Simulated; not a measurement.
## The 1T-HfSSe monolayer between two gates

Wanted: Fermi level and gate voltage of the 1T-HfSSe monolayer as it is charged.

Method: plane-wave DFT, PBE-D3(BJ), built-in PAW.

**1. Set-up**

The cell holds 3 atoms: 1 Se, 1 Hf and 1 S. Its edges and angles: a = 3.700 Å, b = 3.700 Å, c = 37.762 Å, α = 90.0°, β = 90.0°, γ = 120.0°. Vacuum lies along c.

**2. Relaxation**

The starting cell is a guess, so the in-plane lattice and the atoms are relaxed first, with the slab cut off from its images along the normal.

input.yaml reads:

```yaml
crystal:
  lattice:
    - [3.7, 0.0, 0.0]
    - [-1.85, 3.204293994, 0.0]
    - [0.0, 0.0, 37.7621215742]
  atoms:
    - { symbol: Se, position: [0.6666666667, 0.3333333333, 0.4554828829] }
    - { symbol: Hf, position: [0.0, 0.0, 0.5032135892] }
    - { symbol: S, position: [0.3333333333, 0.6666666667, 0.5445171171] }
  periodic: [true, true, false]
kpoints:
  mp_grid: { grid: [12, 12, 1] }
hamiltonian:
  xc: pbe
  dispersion: d3bj
scf:
  occupations: { method: fermi_dirac, width: 0.05 }
  convergence: { dr2_threshold: 1.0e-09 }
relax:
  f_tol: 0.004
  max_steps: 90
  cell: {}
output:
  write_potential: true
  write_density: true
  volumetric_format: npy
```

Started as:

```console
$ dft run input.yaml --threads 4 --pin off --max-ram 8192MiB --backend cpu --events-out ev --progress --plain --runs-dir out
```

Numbers of over 12 decimals in the logs are rounded to 6 here.

Log:

```text
Warning: relax.cell: scf.convergence.dr2_threshold = 1e-9 eV is looser than the 1.68023650861e-10 eV advised for a relaxation that steers and ends on the stress (1e-10 eV for each atom of the cell: 3, times the square of relax.cell.stress_2d_tol = 0.05 N/m over 13.4 Å (the atoms' height at the walk's start and 5 Å past either face), 3.742e-2 GPa, over a crystal's default 0.05). What an SCF threshold leaves in a stress goes as its square root, and in the free energy as the threshold itself, and one threshold admits the most on a small cell: [figures from the program's tests cut] Set scf.convergence.dr2_threshold to 1.68023650861e-10 eV or tighter. [rest of the remark cut]
Engine: dft, aarch64-unknown-linux-gnu
Pseudopotentials: kind: paw
Pseudopotential: Se, paw, valence charge 16, recommended cutoff 420 eV (normal), Se.paw
Pseudopotential: Hf, paw, valence charge 26, recommended cutoff 420 eV (normal), Hf.paw
Pseudopotential: S, paw, valence charge 6, recommended cutoff 420 eV (normal), S.paw
Functional definition: PBE
  parameter kappa = 0.804
  parameter beta = 0.066725
  exchange = pbe_x(kappa = kappa, mu = beta*pi^2/3)
  correlation = pbe_c(beta = beta)
Crystal: 3 atoms, lattice volume = 447.703 Å³
Basis set: ecut = 420 eV, 8755 PW (Γ), exchange–correlation on 50×50×512 points (8 copies of the dense FFT grid, shifted against one another)
Bands: 29, of which v1, the nominal top of the filled ones, is band 24 counted from 1 (23 counted from 0)
Symmetry: 6 space group operations
Space group: P3m1 (ITA 156), of the structure as read, at distance tolerance 7.7e-5 Å
k-points: 19 of 144 (time reversal used)
Non-local potential: Se, projectors of the file, l = 0: 2, l = 1: 2, l = 2: 3, l = 3: 1
Non-local potential: Hf, projectors of the file, l = 0: 3, l = 1: 2, l = 2: 2, l = 3: 3
Non-local potential: S, projectors of the file, l = 0: 2, l = 1: 2, l = 2: 2
PAW form: soft (Blöchl's): semilocal exchange-correlation on the pseudo side does not see the compensation charge
PAW one-centre angular grid: Se, 590 points (default); XC on 64 Gauss nodes
PAW one-centre angular grid: Hf, 590 points (default); XC on 64 Gauss nodes
PAW one-centre angular grid: S, 110 points (default); XC on 64 Gauss nodes
Initial density: superposition of atomic densities (neutral atoms: chi_scale 0, normalization atom), corrected by the library's trained network
Initial wavefunctions: pseudopotential atomic-orbital guess
Functional: x = pbe(κ = 0.804, μ = 0.219515), c = pbe(β = 0.066725)
SCF iter   1: F=—  HF=-22097.272966 eV  |F-HF|=—  |Δ(HF+E_count)|=         —  Δρ=1.11e-3  dr2=6.32e-2  ethr=1.77e-3  ⟨swp⟩=12.5  Hψ=3364  notcnv=0
preconditioner: auto → Resta (q_TF=auto, 1.880 Å⁻¹)  ε∞=1.7  [insulator: Δε(μ)=0.401 eV  Ē_g=11.758 eV  σ=0.050 eV  W_gap=0.96  n_scr=22 (ndim 8)  ℏωp=9.6 eV  f_vac=0.815  D(μ)=0.03/eV (n_scr^D=0)  ε∞_Penn≈1.7  vacuum switching on, ρ_ref=1.0e-2 e/Å³]
SCF iter   2: F=—  HF=-22097.294990 eV  |F-HF|=—  |Δ(HF+E_count)|=   2.20e-2  Δρ=2.49e-3  dr2=3.14e-1  ethr=1.32e-4  ⟨swp⟩=4.6  Hψ=1365  notcnv=0  defer=3
preconditioner: auto → LDOS  [insulator: Δε(μ)=0.215 eV  Ē_g=11.761 eV  σ=0.050 eV  W_gap=0.77  n_scr=22 (ndim 8)  ℏωp=9.6 eV  f_vac=0.815  D(μ)=0.17/eV (n_scr^D=2)  ε∞_Penn≈1.7  β→1.0]
SCF iter   3: F=—  HF=-22097.266826 eV  |F-HF|=—  |Δ(HF+E_count)|=   2.82e-2  Δρ=3.67e-4  dr2=1.38e-3  ethr=1.32e-4  ⟨swp⟩=3.6  Hψ=890  notcnv=0  defer=3
SCF iter   4: F=—  HF=-22097.266420 eV  |F-HF|=—  |Δ(HF+E_count)|=   4.06e-4  Δρ=1.13e-4  dr2=1.33e-4  ethr=2.88e-6  ⟨swp⟩=3.3  Hψ=1196  notcnv=0  defer=3
SCF iter   5: F=—  HF=-22097.266447 eV  |F-HF|=—  |Δ(HF+E_count)|=   2.71e-5  Δρ=6.47e-5  dr2=7.40e-5  ethr=2.78e-7  ⟨swp⟩=3.3  Hψ=1050  notcnv=0  defer=3
SCF iter   6: F=—  HF=-22097.266421 eV  |F-HF|=—  |Δ(HF+E_count)|=   2.64e-5  Δρ=1.28e-5  dr2=9.03e-7  ethr=1.54e-7  ⟨swp⟩=2.5  Hψ=714  notcnv=0  defer=3
SCF iter   7: F=—  HF=-22097.266510 eV  |F-HF|=—  |Δ(HF+E_count)|=   8.92e-5  Δρ=3.98e-6  dr2=1.37e-7  ethr=1.88e-9  ⟨swp⟩=3.6  Hψ=1277  notcnv=0  defer=3
SCF iter   8: F=—  HF=-22097.266510 eV  |F-HF|=—  |Δ(HF+E_count)|=   8.33e-8  Δρ=1.57e-6  dr2=1.76e-8  ethr=2.85e-10  ⟨swp⟩=3.4  Hψ=1231  notcnv=0  defer=3
SCF iter   9: F=—  HF=-22097.266510 eV  |F-HF|=—  |Δ(HF+E_count)|=   7.85e-9  Δρ=5.92e-7  dr2=1.51e-9  ethr=3.67e-11  ⟨swp⟩=2.8  Hψ=1090  notcnv=0  defer=3
SCF iter  10: F=-22097.266510 eV  HF=-22097.266510 eV  |F-HF|=3.32e-9  |Δ(HF+E_count)|=   1.37e-8  Δρ=1.38e-7  dr2=6.46e-11  ethr=2.08e-12  ⟨swp⟩=11.4  Hψ=4092  notcnv=0
SCF 1 converged in 10 iterations: F = -22097.266510 eV  dr2 = 6.46e-11
  greatest PAW one-centre occupation: 1.000 electrons in one spin orbital (limit 2), on the Se atom at site 0 (counted from 0), in its partial waves of l = 2
relax step   1: F+E_penalty+E_count = -22097.26650991 eV  Δ(F+E_penalty+E_count) = +0.000e0 eV  max|allowed force component| = 1.798e0 eV/Å  Δτ_max = 0.0000 Å  P = -3.891 N/m  Ω = 447.703 Å³  fix = [c, alpha, beta]  reactions: c -0.000 N/m  (10 SCF iters, accepted)
Crystal: 3 atoms, lattice volume = 444.465 Å³
Basis set: ecut = 420 eV, 8707 PW (Γ), exchange–correlation on 50×50×512 points (8 copies of the dense FFT grid, shifted against one another)
Initial density: handed on by an earlier stage of this run
Initial wavefunctions: those handed on with the density
iter 1 solved again at ethr=5.54e-4 eV; its pass at ethr=3.10e-3 eV (dr2=2.66e-1 eV) is discarded
SCF iter   1: F=—  HF=-22097.639831 eV  |F-HF|=—  |Δ(HF+E_count)|=         —  Δρ=4.23e-3  dr2=2.85e-1  ethr=5.54e-4  ⟨swp⟩=2.0  Hψ=3894  notcnv=0
preconditioner: auto → Resta (q_TF=auto, 1.883 Å⁻¹)  ε∞=1.6  [insulator: Δε(μ)=0.714 eV  Ē_g=12.070 eV  σ=0.050 eV  W_gap=1.00  n_scr=22 (ndim 8)  ℏωp=9.6 eV  f_vac=0.825  D(μ)=0.00/eV (n_scr^D=0)  ε∞_Penn≈1.6  vacuum switching on, ρ_ref=1.1e-2 e/Å³]
SCF iter   2: F=—  HF=-22097.602966 eV  |F-HF|=—  |Δ(HF+E_count)|=   3.69e-2  Δρ=2.72e-3  dr2=1.03e-1  ethr=5.54e-4  ⟨swp⟩=4.3  Hψ=1037  notcnv=0
SCF iter   3: F=—  HF=-22097.580562 eV  |F-HF|=—  |Δ(HF+E_count)|=   2.24e-2  Δρ=1.02e-3  dr2=7.92e-3  ethr=2.15e-4  ⟨swp⟩=3.8  Hψ=1161  notcnv=0  defer=2
SCF iter   4: F=—  HF=-22097.581231 eV  |F-HF|=—  |Δ(HF+E_count)|=   6.69e-4  Δρ=7.12e-4  dr2=1.37e-2  ethr=1.65e-5  ⟨swp⟩=3.4  Hψ=1201  notcnv=0  defer=3
SCF iter   5: F=—  HF=-22097.579722 eV  |F-HF|=—  |Δ(HF+E_count)|=   1.51e-3  Δρ=2.07e-4  dr2=1.64e-4  ethr=1.65e-5  ⟨swp⟩=2.2  Hψ=765  notcnv=0  defer=6
SCF iter   6: F=—  HF=-22097.579788 eV  |F-HF|=—  |Δ(HF+E_count)|=   6.60e-5  Δρ=7.18e-5  dr2=2.08e-5  ethr=3.43e-7  ⟨swp⟩=3.3  Hψ=1229  notcnv=0  defer=6
[...]
iter 1 solved again at ethr=1.05e-5 eV; its pass at ethr=3.10e-3 eV (dr2=5.03e-3 eV) is discarded
SCF iter   1: F=—  HF=-22097.588075 eV  |F-HF|=—  |Δ(HF+E_count)|=         —  Δρ=5.93e-4  dr2=4.72e-3  ethr=1.05e-5  ⟨swp⟩=3.0  Hψ=3256  notcnv=0
preconditioner: auto → Resta (q_TF=auto, 1.884 Å⁻¹)  ε∞=1.6  [insulator: Δε(μ)=0.767 eV  Ē_g=12.018 eV  σ=0.050 eV  W_gap=1.00  n_scr=22 (ndim 8)  ℏωp=9.7 eV  f_vac=0.822  D(μ)=0.00/eV (n_scr^D=0)  ε∞_Penn≈1.6  vacuum switching on, ρ_ref=1.0e-2 e/Å³]
SCF iter   2: F=—  HF=-22097.587584 eV  |F-HF|=—  |Δ(HF+E_count)|=   4.91e-4  Δρ=3.99e-4  dr2=2.81e-3  ethr=9.83e-6  ⟨swp⟩=2.9  Hψ=899  notcnv=0
SCF iter   3: F=—  HF=-22097.587157 eV  |F-HF|=—  |Δ(HF+E_count)|=   4.26e-4  Δρ=1.85e-4  dr2=5.05e-4  ethr=5.85e-6  ⟨swp⟩=2.9  Hψ=1028  notcnv=0
SCF iter   4: F=—  HF=-22097.587111 eV  |F-HF|=—  |Δ(HF+E_count)|=   4.66e-5  Δρ=1.20e-4  dr2=1.55e-4  ethr=1.05e-6  ⟨swp⟩=2.6  Hψ=696  notcnv=0
SCF iter   5: F=—  HF=-22097.587094 eV  |F-HF|=—  |Δ(HF+E_count)|=   1.66e-5  Δρ=4.72e-5  dr2=1.47e-5  ethr=3.22e-7  ⟨swp⟩=2.8  Hψ=867  notcnv=0
SCF iter   6: F=—  HF=-22097.587104 eV  |F-HF|=—  |Δ(HF+E_count)|=   9.75e-6  Δρ=1.47e-5  dr2=8.51e-7  ethr=3.06e-8  ⟨swp⟩=2.7  Hψ=973  notcnv=0
SCF iter   7: F=—  HF=-22097.587184 eV  |F-HF|=—  |Δ(HF+E_count)|=   8.01e-5  Δρ=3.15e-6  dr2=2.81e-8  ethr=1.77e-9  ⟨swp⟩=3.1  Hψ=1074  notcnv=0
SCF iter   8: F=—  HF=-22097.587184 eV  |F-HF|=—  |Δ(HF+E_count)|=   3.16e-8  Δρ=1.83e-6  dr2=9.55e-9  ethr=5.86e-11  ⟨swp⟩=3.2  Hψ=1336  notcnv=0
SCF iter   9: F=—  HF=-22097.587184 eV  |F-HF|=—  |Δ(HF+E_count)|=   1.26e-8  Δρ=7.85e-7  dr2=1.96e-9  ethr=1.99e-11  ⟨swp⟩=2.5  Hψ=1019  notcnv=0
SCF iter  10: F=-22097.587184 eV  HF=-22097.587184 eV  |F-HF|=3.09e-10  |Δ(HF+E_count)|=   2.57e-9  Δρ=1.66e-7  dr2=1.07e-10  ethr=2.08e-12  ⟨swp⟩=11.5  Hψ=4351  notcnv=0
SCF 3 converged in 10 iterations: F = -22097.587184 eV  dr2 = 1.07e-10
relax step   3: F+E_penalty+E_count = -22097.58718414 eV  Δ(F+E_penalty+E_count) = -7.302e-3 eV  max|allowed force component| = 2.695e-2 eV/Å  Δτ_max = 0.0303 Å  P = -0.226 N/m  Ω = 443.196 Å³  energy of the carried Pulay correction = +8.763e-5 eV  fix = [c, alpha, beta]  reactions: c -0.000 N/m  (10 SCF iters, accepted)
[...]
relax step   4: F+E_penalty+E_count = -22097.58747571 eV  Δ(F+E_penalty+E_count) = -2.916e-4 eV  max|allowed force component| = 5.789e-3 eV/Å  Δτ_max = 0.0002 Å  P = -0.054 N/m  Ω = 442.030 Å³  energy of the carried Pulay correction = +1.104e-4 eV  fix = [c, alpha, beta]  reactions: c -0.000 N/m  (7 SCF iters, accepted)
[...]
relax step   5: F+E_penalty+E_count = -22097.58750592 eV  Δ(F+E_penalty+E_count) = -3.021e-5 eV  max|allowed force component| = 2.107e-3 eV/Å  Δτ_max = 0.0007 Å  P = -0.000 N/m  Ω = 441.562 Å³  energy of the carried Pulay correction = +1.196e-4 eV  fix = [c, alpha, beta]  reactions: c -0.000 N/m  (7 SCF iters, accepted)
Initial wavefunctions: pseudopotential atomic-orbital guess (no wavefunctions were taken with the density)
iter 1 solved again at ethr=4.10e-7 eV; its pass at ethr=3.10e-3 eV (dr2=1.97e-4 eV) is discarded
SCF iter   1: F=—  HF=-22097.587277 eV  |F-HF|=—  |Δ(HF+E_count)|=         —  Δρ=5.65e-6  dr2=3.90e-8  ethr=4.10e-7  ⟨swp⟩=5.7  Hψ=5827  notcnv=0
eigensolver tolerance schedule: the retry pair's looser diagonalisation over-reported the residual by 5050.58 of it (diagonalisation noise at 2.02 of the residual, at the tolerance the schedule requests for it); recorded, not acted on — ethr = c·dr2/N_el stays at c = 1.0e-1
preconditioner: auto → Resta (q_TF=auto, 1.885 Å⁻¹)  ε∞=1.6  [insulator: Δε(μ)=0.727 eV  Ē_g=12.028 eV  σ=0.050 eV  W_gap=1.00  n_scr=22 (ndim 8)  ℏωp=9.7 eV  f_vac=0.823  D(μ)=0.00/eV (n_scr^D=0)  ε∞_Penn≈1.6  vacuum switching on, ρ_ref=1.0e-2 e/Å³]
SCF iter   2: F=—  HF=-22097.587361 eV  |F-HF|=—  |Δ(HF+E_count)|=   8.43e-5  Δρ=3.06e-6  dr2=3.02e-8  ethr=8.12e-11  ⟨swp⟩=5.2  Hψ=1994  notcnv=0
SCF iter   3: F=—  HF=-22097.587361 eV  |F-HF|=—  |Δ(HF+E_count)|=  7.75e-10  Δρ=1.62e-6  dr2=5.13e-9  ethr=6.29e-11  ⟨swp⟩=2.8  Hψ=925  notcnv=0
SCF iter   4: F=—  HF=-22097.587361 eV  |F-HF|=—  |Δ(HF+E_count)|=   4.00e-9  Δρ=8.03e-7  dr2=9.91e-9  ethr=1.07e-11  ⟨swp⟩=3.2  Hψ=1036  notcnv=0
SCF iter   5: F=-22097.587361 eV  HF=-22097.587361 eV  |F-HF|=3.17e-10  |Δ(HF+E_count)|=  4.00e-10  Δρ=4.00e-7  dr2=4.68e-10  ethr=2.08e-12  ⟨swp⟩=13.9  Hψ=5063  notcnv=0
SCF 6 converged in 5 iterations: F = -22097.587361 eV  dr2 = 4.68e-10
relax step   6: F+E_penalty+E_count = -22097.58736145 eV  Δ(F+E_penalty+E_count) = +1.445e-4 eV  max|allowed force component| = 2.042e-3 eV/Å  Δτ_max = 0.0000 Å  P = +0.002 N/m  Ω = 441.562 Å³  fix = [c, alpha, beta]  reactions: c +0.000 N/m  stress off target by 1.90e-3 N/m on what of the cell is left free  SCF on the basis re-selected at this cell (its energy is not comparable with the rows above)  (5 SCF iters)
basis re-selected at this cell: Δ(F+E_penalty+E_count) = +1.445e-4 eV, ΔP = +0.002 N/m vs the last step (what re-selecting the basis moved, of the pressure what is left beyond the Pulay correction that the steps carried, after the strain that the cell walked since its last selection, with what the two solves' SCF thresholds leave and, on support functions, any second-order correction that the steps lacked; it is no m [...]
SCF converged after 5 iterations
Free energy (F): -22097.587361 eV
Harris-Foulkes:  -22097.587361 eV  (|F-HF|=3.17e-10)
Internal energy: -22097.587333 eV  (E = F + TS)
E sigma→0 (E₀):  -22097.587347 eV
Entropy (-TS):   -0.000028 eV (-0.009 meV/atom)
Fermi energy:    -5.376006 eV
--- Per-component energies (eV) ---
  E_band       = -1305.394393
  E_kinetic    = 646.138027
  E_local      = -153982.924444  (includes V_loc(G=0)·N_el)
  E_nonlocal   = -1811.727060
  E_hartree    = 76327.274763
  E_xc         = -501.177667
  E_vxc        = -451.485367  (∫ρ·V_xc dr)
  E_paw        = -9437.856483  (= ΣΔE_a)
  E_vpaw       = 1640.056687  (= ΣTr[D̂ρ^β])
  E_aug_tail   = -0.000582  (compensation charges beyond the density's cutoff)
  E_ewald      = 66663.410287
  E_disp       = -0.724174  (pairwise vdW)
  E_smearing   = -0.000028  (= −TS)
  E_closure    = 0.000000  (closes the sum)
  Σ components = -22097.587361   (vs F -22097.587361, Δ=0.00e0)
--- Forces (eV/Å), atoms counted from 1 ---
  atom   1  Se    -0.00000000     0.00000000     0.00048087
  atom   2  Hf     0.00000000    -0.00000000    -0.00204288
  atom   3  S      0.00000000    -0.00000000     0.00155957
  max |Σ_I F_I| component: 2.44e-6 eV/Å
--- 2D stress c σ (N/m, compression-positive) ---
        0.001895       0.000000       0.000000
        0.000000       0.001895       0.000000
        0.000000       0.000000       0.000000
  P = ½ c Tr σ = 0.0019 N/m
--- Band table (eV; the first three rows and the last of 19) ---
  k-point 0: bands = [... 20 lower, -8.5847, -7.0064, -5.7141, -5.7141, -4.1150, -4.1150, -3.5400, -1.1754, ... 1 higher]
  k-point 1: bands = [... 20 lower, -8.5513, -6.8487, -6.2905, -5.9438, -4.0907, -3.8425, -3.3430, -1.0761, ... 1 higher]
  k-point 2: bands = [... 20 lower, -8.4738, -7.4073, -6.5816, -6.3454, -4.2780, -3.3304, -2.9788, -1.4329, ... 1 higher]
  k-point 18: bands = [... 20 lower, -9.3037, -8.0407, -7.9247, -7.8324, -3.3596, -2.8134, -2.5628, -0.4969, ... 1 higher]
  the weakly bound empty levels are not read free of the cell's end (no_gap_told)
--- Relaxed structure (5 steps of the walk, 5 accepted, 1 SCFs on fresh bases) ---
  F+E_penalty+E_count = -22097.58736145 eV   max|allowed force component| = 2.042e-3 eV/Å   (the final SCF, on the basis selected at the relaxed cell)
  cell:  # Å, volume = 441.5619 Å³
    - [3.674534, 0.0, 0]
    - [-1.837267, 3.182240, 0]
    - [0, 0, 37.7621215742]
  atoms:
    - { symbol: Se, position: [0.666667, 0.333333, 0.459827] }
    - { symbol: Hf, position: [0, 0, 0.503139] }
    - { symbol: S, position: [0.333333, 0.666667, 0.540248] }
```

Wall time 42 s (4 threads of Arm Neoverse V1, shared host); peak memory 0.83 GiB; 2.7 min of CPU time.

The steps of the relaxation:

```
step  energy less that of the first step (eV)  largest force component (eV/Å)  volume (Å³)
   1                                   0.0000                          1.7984       447.70
   2                                  -0.3134                          0.3291       444.47
   3                                  -0.3207                          0.0269       443.20
   4                                  -0.3210                          0.0058       442.03
   5                                  -0.3210                          0.0021       441.56
  6*                                  -0.3209                          0.0020       441.56
```

Relaxation steps marked * repeat the geometry before them on a plane-wave basis chosen anew for their cell, so energy and pressure can jump there.

Forces are held to the 6 operations that the run works with; a distortion that breaks them can't arise in this run.

```
cell as run  before  after  change
      a (Å)   3.700  3.675  -0.7 %
      b (Å)   3.700  3.675  -0.7 %
```

The atoms that moved most (Å, along periodic axes as changes of fractional coordinates times the final cell, across vacuum about the mean position):

```
atom     dx     dy      dz  length
 Se1  0.000  0.000   0.164   0.164
  S3  0.000  0.000  -0.161   0.161
```

The relaxed structure:

```cif
data_structure
_symmetry_space_group_name_H-M 'P 1'
_symmetry_Int_Tables_number 1
_cell_length_a 3.6745
_cell_length_b 3.6745
_cell_length_c 37.7621
_cell_angle_alpha 90.000
_cell_angle_beta 90.000
_cell_angle_gamma 120.000
_cell_volume 441.56
loop_
_atom_site_label
_atom_site_type_symbol
_atom_site_fract_x
_atom_site_fract_y
_atom_site_fract_z
_atom_site_occupancy
Se1 Se 0.66667 0.33333 0.45983 1
Hf2 Hf 0.00000 0.00000 0.50314 1
S3 S 0.33333 0.66667 0.54025 1
```

The lattice constant a goes from 3.700 to 3.675 Å.

(Part 1 of 4 ends here.)

[Logs are printed without paths, hosts, clocks, repeated set-up lines and the standing remarks that a program may print on its own settings, such as how far it seeks lower states.]

[Hosts, paths, dates, database ids (printed as entryN), source tags and the programs' standing remarks are cut or masked in the printed files.]

[Maps of the electrostatic potential energy from the program leave out the sawtooth potential of an applied field or a dipole correction, so their vacuum need not be flat; planar profiles and work functions include it.]
